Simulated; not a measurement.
**What do other settings change for random alloy of the diamond Si-C (dilute carbon) line, x = 0.0781 (64 atoms)?**

The cell holds 64 atoms: 59 Si and 5 C. Cell: a = 10.642 Å, b = 10.642 Å, c = 10.642 Å, α = 90.0°, β = 90.0°, γ = 90.0°. It derives from Si (diamond Si-C (dilute carbon)) and C, repeated 2×2×2. Diamond Si-C (dilute carbon): 64 atoms, 5 of 64 Si sites given to C at random, cell and internal coordinates interpolated linearly between the end members (Vegard's rule); not relaxed, displaced by a Gaussian of 0.02 Å. Lattice constants are starting values near those of PBE.

Geometry: as built.

Reference run: Kohn-Sham DFT, PBE, PAW (set soft_2), plane waves, cutoff 420 eV, Γ point, fixed occupations.

- r.m.s. force component: 0.9296 eV/Å
- pressure: 3.236 GPa
- gap (highest filled to lowest empty level): 0.2991 eV
- SCF cycles: 9
- time: 9 s on 4 threads of Arm Neoverse V2, shared host

In doubt: the hybrid run may have settled on a false gap or state (in some of the runs), so the values of those runs are not to be relied on.

Q: Estimate how much each variant changes the results, and its time and memory.
- functional r2SCAN (500 eV)
- support functions low
- functional HSE06
- cutoff 500 eV
- own harder PAW set (820 eV)
- support functions medium
- charge +1 (smearing 0.025 eV, spin polarised)

Differences are against the plane-wave reference (Kohn-Sham DFT, PBE, PAW (set soft_2), plane waves), whose r.m.s. force component is 0.930 eV/Å. Energies are set beside the reference only for runs with its functional, potentials and electron count. The program adds a Pulay correction for the finite basis to its stress, so pressure follows the cutoff otherwise than in a code without one. Times are for 4 threads of Arm Neoverse V2, shared host. The reference's time includes grids, which some other runs skip.

```csv
run,"Δ force, r.m.s. (meV/Å)",share of r.m.s. force (%),Δ energy (meV/atom),Δ pressure (GPa),Δ gap (eV),cycles,time,host memory (GiB)
reference,-,-,-,-,-,9,9 s,0.95
functional r2SCAN (500 eV),26.3,2.83,-,-1.34,0.151,9,26 s,2.8
support functions low,0.199,0.0214,-0.495,-6.0e-4,3.0e-4,10,57 s,1.6
functional HSE06,68.5,7.37,-,-1.79,0.614,25,2 min,2.1
cutoff 500 eV,0.121,0.0131,-0.351,-2.0e-4,2.0e-4,9,10 s,1.2
own harder PAW set (820 eV),1.16,0.124,-,-0.0081,0.0023,12,23 s,2.1
support functions medium,0.159,0.0172,-0.495,-1.0e-4,2.0e-4,12,68 s,1.5
"charge +1 (smearing 0.025 eV, spin polarised)",51.9,5.59,-,-,-,15,14 s,1.4
```

Among the changes of functional, dispersion, potentials or spin set against this reference that can be judged, functional r2SCAN (500 eV) moves the forces most, by 26 meV/Å r.m.s. (2.8 %). Left aside, for changing more than the model or being in doubt: functional HSE06 (68 meV/Å). Among numerical settings the force difference runs from 0.12 meV/Å (cutoff 500 eV) to 0.20 meV/Å (support functions low). At 64 atoms the fastest of the runs at a preset level, support functions low, takes roughly 6.3 times the time of plane waves (whose run also made extra analyses, so the like-for-like ratio is larger), in 10 SCF cycles against 9. Differences between support functions and plane waves include what basis error the plane-wave run still has. The gap changes by +0.61 eV with HSE06. 

[Logs are printed without paths, hosts, clocks, repeated set-up lines and the standing remarks that a program may print on its own settings, such as how far it seeks lower states.]

[Hosts, paths, dates, database ids (printed as entryN), source tags and the programs' standing remarks are cut or masked in the printed files.]
